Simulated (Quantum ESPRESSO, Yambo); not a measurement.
MoSeS (2H monolayer (Janus)), treated twice.

The cell holds 3 atoms: 1 Mo, 1 S and 1 Se. Cell: a = 3.252 Å, b = 3.252 Å, c = 16.000 Å, α = 90.0°, β = 90.0°, γ = 120.0°. Vacuum lies along c.

```
Mo S Se
1.0
     3.25209    0.00000    0.00000
    -1.62605    2.81640    0.00000
     0.00000    0.00000   16.00000
Mo S Se
1 1 1
Direct
  0.33333 0.66667 0.50369
  0.66667 0.33333 0.59919
  0.66667 0.33333 0.39712
```

The structure was relaxed with PBE. The runs that relaxed it are not among those shown.

The first (Yambo, G0W0 on PBE, norm-conserving files, 6×6×1 mesh, 101 bands, screening to 108.8 eV, Godby-Needs plasmon pole) moved the gap on the mesh from 1.56 eV to 2.42 eV.

Question: What gap does the second give (Yambo, G0W0 on PBE with spin-orbit coupling, norm-conserving files, 6×6×1 mesh, 100 bands, screening to 68 eV, Godby-Needs plasmon pole)?

2.31 eV, that is −0.11 eV from the first. Spin-orbit coupling splits the edge states.

In the G0W0 run levels were corrected at 2 k points alone, so a gap called «on the mesh» is the least over those, and an edge elsewhere would be missed.

Wall times in the study that this comes from, which may hold more runs than are used here (MoSeS, 3 atoms, cutoff 104 Ry), all on 4 MPI ranks of Arm Neoverse V1, shared host:

| program | run | level | k-mesh | bands | wall time |
| --- | --- | --- | --- | --- | --- |
| Quantum ESPRESSO's pw.x | SCF | PBE | 12×12×1 | – | 50 s |
| Quantum ESPRESSO's pw.x | states at fixed density | PBE | 6×6×1 | 101 | 36 s |
| Quantum ESPRESSO's pw.x | SCF | PBE, spin-orbit | 12×12×1 | – | 3.9 min |
| Quantum ESPRESSO's pw.x | states at fixed density | PBE, spin-orbit | 6×6×1 | 202 | 3.7 min |

Each time is that of one step. Some steps read the files of earlier runs, which need not all be listed here.

[Paths, hosts, dates, memory and timing lines, banners, echoed tables and standing remarks are left out of the program output.]

[Logs are printed without paths, hosts, clocks, repeated set-up lines and the standing remarks that a program may print on its own settings, such as how far it seeks lower states.]

[Runs of the session that timed out or met a known fault of the program may be left out.]

[Hosts, paths, dates, database ids (printed as entryN), source tags and the programs' standing remarks are cut or masked in the printed files.]

[This study's Quantum ESPRESSO runs used version 7.5.]
